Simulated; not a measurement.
# O bridging a bond of graphene in every 18 sites: bands and core levels, part 4 of 5

Aim: core-level components, unfolded bands and work function of O bridging a bond of graphene in every 18 sites.

DFT, PBEsol, plane-wave PAW, default files, scalar-relativistic.

So far, work function, upper face (eV): step 2 (the plain sheet) 4.34; step 3 (relaxing the atoms) 4.89.

In doubt: the core-hole state may not be the lowest (step 5), which bears on core levels.

### 4. Bands, DOS and potential (continued)

The intensity has structure finer than the step of the table below, so its rows give means over 1 eV, whole bins alone (the curve runs from -25.4 to 1.43 eV). Peaks (eV: height): O K -6.7: 34.9, -2.5: 99.0; O K, E along x -6.6: 46.8, -2.5: 74.2; O K, E along y -2.5: 211; O K, E along z -23.4: 12.1, -7.2: 38.4, -5.3: 28.7, -3.0: 25.1; C K -6.6: 99.9, -1.3: 43.7.

Shapes are the site's partial DOS without matrix elements, which overweights lines from ligand s bands. Table of intensity by emission energy less the core level's binding energy, zero at the top of the filled bands on the mesh; means over each step; 7 of 8 lines; values in % of the unpolarised maximum:

```csv
emission energy less the core level's binding energy (eV),O K,"O K, E along x","O K, E along y","O K, E along z",C K,"C K, E along x","C K, E along y"
-24,2.54,0.0841,0.0647,7.48,2.16,2.66,1.69
-23,3.01,0.0989,0.0748,8.87,2.62,3.23,2.07
-22,0.936,0.120,0.0885,2.60,1.23,1.59,1.28
-21,0.433,0.152,0.109,1.04,1.19,1.61,1.50
-20,0.328,0.220,0.151,0.611,1.99,2.81,2.70
-19,0.379,0.406,0.263,0.468,5.18,7.45,7.30
-18,0.520,0.706,0.435,0.418,9.71,14.1,13.9
-17,0.736,1.10,0.646,0.461,13.3,19.4,19.2
-16,0.961,1.41,0.798,0.672,15.6,22.6,22.6
-15,1.56,2.30,1.23,1.14,18.7,27.0,27.2
-14,2.02,2.44,1.29,2.32,18.9,26.5,27.8
-13,3.15,3.49,2.09,3.85,23.5,32.3,35.8
-12,4.94,5.18,3.12,6.53,28.4,41.5,41.1
-11,6.32,5.86,3.74,9.35,28.3,41.2,40.9
-10,9.31,8.50,5.73,13.7,34.7,50.2,50.3
-9,14.4,13.9,9.33,20.0,41.2,58.1,58.7
-8,23.0,28.1,15.4,25.5,53.3,67.9,68.8
-7,33.5,42.2,23.3,34.9,87.8,90.6,94.3
-6,26.2,33.8,19.4,25.4,87.6,87.7,87.0
-5,21.0,21.2,15.4,26.6,73.1,62.9,62.5
-4,18.0,15.5,19.3,19.1,62.3,45.5,45.5
-3,49.4,38.9,88.1,21.3,58.8,26.3,25.9
-2,51.5,41.7,106,7.00,36.5,7.75,8.26
-1,11.3,15.9,11.9,6.01,25.3,3.56,2.56
0,1.63,1.87,2.24,0.790,4.09,1.18,1.15
```

Shapes are the site's partial DOS without matrix elements, which overweights lines from ligand s bands. Emission peaks, by row, the first 40 of 51 rows:

```csv
line,energy (eV),height (%)
O K,-6.641,34.89
O K,-5.491,24.44
O K,-2.441,100
O K,-1.341,20.24
"O K, E along x",-11.84,5.531
"O K, E along x",-6.541,46.86
"O K, E along x",-5.591,28.75
"O K, E along x",-2.441,74.95
"O K, E along x",-1.291,29.61
"O K, E along y",-6.591,26.38
"O K, E along y",-5.541,17.85
"O K, E along y",-2.441,213.5
"O K, E along z",-23.39,12.11
"O K, E along z",-9.191,19.99
"O K, E along z",-8.391,23.61
"O K, E along z",-7.141,38.53
"O K, E along z",-5.241,28.76
"O K, E along z",-2.991,25.26
"O K, E along z",-1.291,10.56
C K,-12.04,29.08
C K,-10.19,34.67
C K,-9.141,41.71
C K,-6.541,100
C K,-4.891,73.19
C K,-4.291,68.5
C K,-3.091,62.8
C K,-1.291,44.55
"C K, E along x",-12.04,42.59
"C K, E along x",-10.19,50.31
"C K, E along x",-9.191,59.26
"C K, E along x",-8.341,66.65
"C K, E along x",-6.541,103.2
"C K, E along x",-4.941,63.9
"C K, E along x",-4.341,55.39
"C K, E along x",-3.491,37.61
"C K, E along y",-15.04,28.1
"C K, E along y",-12.09,41.91
"C K, E along y",-10.19,50.35
"C K, E along y",-9.141,60.08
"C K, E along y",-8.291,66.56
```

Broadened DOS, unweighted empty DOS against E, zero at the top of the filled bands on the mesh; read off at these points:

```csv
E (eV),"broadened DOS, unweighted empty DOS (states/eV/cell)"
-0.97,0
-0.67,5.3e-4
-0.37,0.0139
-0.07,0.138
0.03,0.250
0.23,0.652
0.53,1.64
0.83,2.38
0.93,2.39
1.13,2.08
1.43,1.50
1.73,1.91
2.03,2.98
2.33,3.03
2.63,2.87
2.93,3.10
3.23,2.84
3.53,3.06
3.83,3.82
4.13,3.90
4.43,4.11
4.73,5.51
5.03,7.03
5.33,7.35
```

Recipe: projected DOS times atomic cross section and asymmetry factor (unpolarised light, 54.7° from the beam), occupied states only, Fermi edge at 300 K, a Lorentzian width of 0.2 eV growing by 0.05 eV per eV of binding energy, and a resolution of 0.6 eV. Each atom is damped by exp[−depth/(λ cos θ)], θ = 0° from the normal, λ from the universal curve. Curves are cut 10 eV under the photon energy, above any shell that the free atom's threshold puts out of reach, or at the lower edge of the window: 11.2 eV at 21.2 eV, 25.4 eV at 60 eV, 25.4 eV at 100 eV, 25.4 eV at 1486.7 eV and 25.4 eV at 8047.8 eV. Matrix elements of the solid and inelastic losses aren't modelled, nor non-dipole terms, which matter above 3 keV.

How the area divides among the shells (%):

```csv
shell,21.2 eV,60 eV,100 eV,1486.7 eV,8047.8 eV
C 2s,1.4,21.0,32.0,67.4,70.0
C 2p,89.6,61.2,47.4,7.1,1.4
O 2s,0.0,2.6,5.3,21.6,27.7
O 2p,9.0,15.2,15.4,3.9,1.0
```

Cross sections used, in Mb an electron:

```csv
shell,21.2 eV,60 eV,100 eV,1486.7 eV,8047.8 eV
C 2s,0.58,0.38,0.18,3.1e-4,2.0e-6
C 2p,2.7,0.33,0.079,9.8e-6,1.2e-8
O 2s,-,0.41,0.26,9.4e-4,7.3e-6
O 2p,2.7,0.89,0.29,6.3e-5,9.4e-8
```

States with weight above 0.08 nearest the zero at K of the zone, within the window kept, -9.9 to 3.9 eV (levels that the program groups as degenerate share a row):

```csv
E (eV),"weight, total",spin
-2.50,0.10,down
-2.50,0.10,up
-1.03,0.29,down
-1.03,0.29,up
0.00,0.48,down
0.00,0.48,up
0.12,0.49,down
0.12,0.49,up
1.07,0.38,down
1.07,0.38,up
```

States with weight above 0.08 nearest the zero at Γ of the zone, within the window kept, -9.9 to 3.9 eV (levels that the program groups as degenerate share a row):

```csv
E (eV),"weight, total",spin
-7.42,0.90,down
-7.42,0.90,up
-3.25,0.79,down
-3.25,0.79,up
-3.04,0.94,down
-3.04,0.94,up
-1.03,0.12,down
-1.03,0.12,up
3.64,0.98,down
3.64,0.98,up
```

States with weight above 0.08 nearest the zero at M of the zone, within the window kept, -9.9 to 3.9 eV (levels that the program groups as degenerate share a row):

```csv
E (eV),"weight, total",spin
-5.38,0.10,down
-5.38,0.10,up
-2.48,0.44,down
-2.48,0.44,up
-1.18,0.42,down
-1.18,0.42,up
0.48,0.38,down
0.48,0.38,up
2.11,0.44,down
2.11,0.44,up
```

The largest force component on a free atom is 0.016 eV/Å, so the atoms are at rest for these settings too. The starting moments died away, so the state found is non-magnetic.

### 5. Core levels by total-energy differences

XPS shifts tell sites apart. Each chosen atom gets a core hole in a self-consistent pass of its own.

Input file input.yaml:

```yaml
crystal:
  lattice:
    - [7.401, 0.0, 0.0]
    - [-3.7005, 6.4094540134, 0.0]
    - [0.0, 0.0, 15.3499695381]
  atoms:
    - { symbol: O_h, position: [0.000629884, 0.1665125823, 0.5550639554], spin: 0.3 }
    - { symbol: C, position: [0.4446024217, 0.8885492195, 0.4530034152] }
    - { symbol: C_h, position: [0.8827345905, 0.1076182875, 0.4750752652], spin: 0.3 }
    - { symbol: C_h, position: [0.8878622392, 0.4428431709, 0.4573722105], spin: 0.3 }
    - { symbol: C, position: [0.1133081302, 0.5555637335, 0.4573579786] }
    - { symbol: C, position: [0.8878513831, 0.7775114435, 0.4573435689], spin: 0.3 }
    - { symbol: C, position: [0.7769639259, 0.5547308207, 0.4544490873] }
    - { symbol: C, position: [0.5560245577, 0.1115687286, 0.4522616751], spin: 0.3 }
    - { symbol: C_h, position: [0.1184434961, 0.2254692764, 0.4750537914], spin: 0.3 }
    - { symbol: C_h, position: [0.4451400793, 0.5561242957, 0.4522547137] }
    - { symbol: C, position: [0.7753756304, 0.8832846947, 0.4581471939], spin: 0.3 }
    - { symbol: C, position: [0.225783184, 0.4497906841, 0.4581437452], spin: 0.3 }
    - { symbol: C, position: [0.4451402945, 0.2215022673, 0.4522517263] }
    - { symbol: C, position: [0.1133036793, 0.8902366666, 0.4573323257] }
    - { symbol: C, position: [0.556016046, 0.7769418505, 0.452258835], spin: 0.3 }
    - { symbol: C, position: [0.2241957033, 0.7783476013, 0.4544361228] }
    - { symbol: C, position: [0.7753824478, 0.2245916886, 0.4581669775], spin: 0.3 }
    - { symbol: C, position: [0.5565576519, 0.4445237192, 0.453007942] }
    - { symbol: C, position: [0.2257850643, 0.1084819692, 0.4581234823], spin: 0.3 }
magnetization:
  spin_polarized: true
kpoints:
  mp_grid: { grid: [6, 6, 1] }
scf:
  occupations: { method: fermi_dirac, width: 0.03 }
  n_extra_bands: 15
hamiltonian:
  xc: pbesol
  pseudopotentials: { kind: paw }
output:
  forces: true
  write_potential: true
  volumetric_format: []
  core_levels: { shells: { C_h: "1s", O_h: "1s" }, counted_from: conduction_bottom }
efield:
  axis: 3
  dipole_correction: true
```

Command:

```sh
dft run input.yaml --threads 8 --pin off --max-ram 12288MiB --backend cpu --events-out ev --progress --plain --runs-dir out
```

Numbers of over 12 decimals in the logs are rounded to 6 here.

The log of the run:

```text
[...]
Crystal: 19 atoms, lattice volume = 728.147 Å³
Basis set: ecut = 420 eV, 14307 PW (Γ), exchange–correlation on 100×100×216 points (8 copies of the dense FFT grid, shifted against one another)
Bands: 54, of which v1, the nominal top of the filled ones, is band 39 counted from 1 (38 counted from 0)
Symmetry: 1 space group operations
k-points: 20 of 36 (time reversal used)
[...]
Starting moments: Σ|m| = 3.3 μB on 11 of 19 sites
[...]
SCF iter   1: F=—  HF=-5006.922675 eV  |F-HF|=—  |Δ(HF+E_count)|=         —  Δρ=3.46e-2 (↑2.85e-2 ↓3.46e-2)  dr2=2.35e1  dr2_m=4.30e-1  M=0.046 μB ∫|m|=0.444 μB  β_m=0.30  ethr=3.10e-3  p=0.000 e·Å  D=1.14e-7 V/Å  ΔV_dip=-0.00 eV  dr2_dipole=1.30e-2  V_vac-E_F(+/−)=8.20/8.20 eV  ⟨swp⟩=17.0  Hψ=15244  notcnv=0  defer=56
[...]
SCF iter  19: F=-4997.878862 eV  HF=-4997.878862 eV  |F-HF|=2.04e-10  |Δ(HF+E_count)|=  4.34e-10  Δρ=1.55e-7 (↑8.09e-8 ↓1.55e-7)  dr2=3.17e-10  dr2_m=5.79e-11  M=0.000 μB ∫|m|=0.000 μB  ethr=1.00e-12  p=-0.157 e·Å  D=-3.89e-2 V/Å  ΔV_dip=0.60 eV  dr2_dipole=1.56e-12  V_vac-E_F(+/−)=4.89/4.29 eV  ⟨swp⟩=5.7  Hψ=12030  notcnv=0
SCF 1 converged in 19 iterations: F = -4997.878862 eV  dr2 = 3.17e-10
[...]
── core hole 1/5: 1s of O_h 0 ──
── 1s of O_h 0: 528.529 eV over the cell without the hole, in 11 iterations ──
── core hole 2/5: 1s of C_h 2 ──
── 1s of C_h 2: 283.792 eV over the cell without the hole, in 12 iterations ──
── core hole 3/5: 1s of C_h 3 ──
── 1s of C_h 3: 282.060 eV over the cell without the hole, in 14 iterations ──
── core hole 4/5: 1s of C_h 8 ──
── 1s of C_h 8: 283.792 eV over the cell without the hole, in 12 iterations ──
── core hole 5/5: 1s of C_h 9 ──
── 1s of C_h 9: 282.126 eV over the cell without the hole, in 12 iterations ──
SCF converged after 19 iterations
Magnetization: 0.0000 μB (39.0000 up, 39.0000 down)
Absolute magnetization: 0.0000 μB (∫|ρ↑−ρ↓|, with the PAW one-centre terms)
[...]
Per-site moments (μB) at R_I (Å): [(-6.308116864881459e-7, 0.594709), (1.96612043236772e-7, 0.582804), (7.052162857159595e-7, 0.594709), (7.084920682533749e-7, 0.577148), (2.6377189329427176e-7, 0.577138), (7.039276108082786e-7, 0.577142), (-8.406526171043027e-7, 0.582804), (3.53649895788985e-7, 0.581254), (3.507902738023664e-7, 0.594711), (-9.545242117372437e-8, 0.581245), (-5.158731338289862e-7, 0.577142), (-3.318092447219253e-7, 0.577138), (-9.245026768939129e-8, 0.581233), (2.6659228887871547e-7, 0.577132), (3.5180380785118124e-7, 0.581251), (-6.333169354777443e-7, 0.582804), (-5.187211346226487e-7, 0.577148), (4.914771985651114e-7, 0.582804), (-3.342880272420263e-7, 0.577132)]
Free energy (F): -4997.878862 eV
[...]
Internal energy: -4997.877630 eV  (E = F + TS)
E sigma→0 (E₀):  -4997.878246 eV
Entropy (-TS):   -0.001232 eV (-0.065 meV/atom)
Fermi energy:    -1.961485 eV
Dipole field:    D = -0.038929 V/Å  (p = -0.156651 e·Å, saw-weighted, corrected)
Work function:   Φ+ = 4.8894 eV   Φ− = 4.2918 eV
[...]
--- Forces (eV/Å), atoms counted from 1 ---
  atom   1  O_h    -0.00192489     0.00115676     0.00856802
  atom   2  C       0.00713212     0.00361647    -0.00060449
  atom   3  C_h    -0.01316887    -0.01163217    -0.00775267
  atom   4  C_h     0.00195122     0.00540924    -0.00333339
  atom   5  C      -0.00736892     0.00089601    -0.00190916
  atom   6  C       0.00772155     0.00079267    -0.00122959
  atom   7  C       0.00927880     0.00421259    -0.00265584
  atom   8  C      -0.00247551     0.00027523     0.00239268
  atom   9  C_h     0.01560882     0.00546932    -0.00662666
  atom  10  C_h     0.00104823     0.00314249     0.00223685
  atom  11  C      -0.00417998     0.00557200     0.00253369
  atom  12  C       0.00424561    -0.00390573     0.00273730
  atom  13  C       0.00401315     0.00070228     0.00212363
  atom  14  C      -0.00390272    -0.00697175    -0.00079005
  atom  15  C      -0.00057225    -0.00128530     0.00231012
  atom  16  C      -0.00796202    -0.00559756    -0.00256565
  atom  17  C       0.00130639    -0.00497502     0.00267346
  atom  18  C      -0.00671960    -0.00419141    -0.00119704
  atom  19  C      -0.00403001     0.00731529     0.00307255
  max |Σ_I F_I| component: 1.62e-5 eV/Å
--- Band table (eV; the first three rows and the last of 40) ---
  k-point 0 ↑: bands = [... 35 lower, -5.0615, -4.5177, -3.0507, -2.0209, -1.9021, -0.9459, 1.0882, 1.6161, ... 11 higher]
  k-point 1 ↑: bands = [... 35 lower, -5.2158, -4.4880, -3.3376, -2.5691, -1.5137, -0.6042, 1.0237, 1.6901, ... 11 higher]
  k-point 2 ↑: bands = [... 35 lower, -4.9160, -4.6064, -3.8490, -3.2625, -1.0837, -0.0244, 0.6348, 0.8598, ... 11 higher]
  k-point 19 ↓: bands = [... 35 lower, -4.6088, -4.4330, -4.2211, -3.7184, -0.7819, 0.0315, 0.5463, 0.5496, ... 11 higher]
--- Core levels from the conduction bottom, as differences alone (as output.core_levels.counted_from types it; a hole's nearest image at 7.4 Å) ---
  atom         alike  shell      binding/eV   shift/eV difference/eV images/eV   SCF
  O_h 0            1     1s               –     +0.000       528.529         –    11
  C_h 2            1     1s               –     +0.000       283.792         –    12
  C_h 3            1     1s               –     -1.733       282.060         –    14
  C_h 8            1     1s               –     -0.000       283.792         –    12
  C_h 9            1     1s               –     -1.666       282.126         –    12
  the dataset of O_h with a 1s hole: scattering error 0.001 eV (0.001 eV in the local channel); free atom: scalar-relativistic, large and small components
  the dataset of C_h with a 1s hole: scattering error 0.003 eV (0.001 eV in the local channel); free atom: scalar-relativistic, large and small components
  O_h 0 1s: stability_check_not_made
  C_h 2 1s: seeded_moment_not_kept, stability_check_not_made
  C_h 3 1s: stability_check_not_made
  C_h 8 1s: seeded_moment_not_kept, stability_check_not_made
  C_h 9 1s: seeded_moment_not_kept, stability_check_not_made
```

Elapsed: 8 min, on 8 threads of Arm Neoverse N1, shared host; peak memory 2.6 GiB; 62 min of CPU time.

Each level is the free energy with the hole less that without it. The electron stays in the lowest empty state, so these are excitation energies, not binding energies. The hole's nearest image is 7.4 Å away.

```csv
atom,region,shell,level (eV),shift (eV),"potential at nucleus, shift (V)",j lines (eV),doubts
O1,outermost added atom,1s,528.53,-,+0.00,-,stability check not made
C3,1.4 Å from O1,1s,283.79,+1.67,+1.52,-,"seeded moment not kept, stability check not made"
C4,3.0 Å from O1,1s,282.06,-0.07,+0.09,-,stability check not made
C9,1.4 Å from O1,1s,283.79,+1.67,+1.52,-,"seeded moment not kept, stability check not made"
C10,3.5 Å from O1,1s,282.13,+0.00,+0.00,-,"seeded moment not kept, stability check not made"
```

Shifts count from the last listed atom of each element. With the electron kept in the cell, its attraction to the hole differs by site and enters these shifts. A higher potential at the nucleus binds core electrons more tightly, so that column is a rough initial-state shift.

The C 1s lines of the listed atoms alone (other atoms of the cell aren't counted), as Gaussians 0.8 eV wide, no depth weighting. Intensity against C 1s level; read off at these points:

C 1s level (eV), intensity (%) and a bar:
```
   280.60          0 
   280.80          0 
   281.00          1 
   281.20          3 #
   281.40         13 ####
   281.60         35 ###########
   281.80         69 #####################
   282.00         96 #############################
   282.08         99 ##############################
   282.20         95 ############################
   282.40         66 ####################
   282.60         33 ##########
   282.80         13 ####
   283.00         10 ###
   283.20         22 #######
   283.40         51 ###############
   283.60         85 ##########################
   283.80        100 ##############################
   284.00         83 #########################
   284.20         49 ###############
   284.40         20 ######
   284.60          6 ##
   284.80          1 
   285.00          0 
   285.20          0
```

No moment survives the cycle: this start ends non-magnetic.

(Continued in part 5 of 5.)

[Logs are printed without paths, hosts, clocks, repeated set-up lines and the standing remarks that a program may print on its own settings, such as how far it seeks lower states.]

[Hosts, paths, dates, database ids (printed as entryN), source tags and the programs' standing remarks are cut or masked in the printed files.]

[Maps of the electrostatic potential energy from the program leave out the sawtooth potential of an applied field or a dipole correction, so their vacuum need not be flat; work functions include it.]
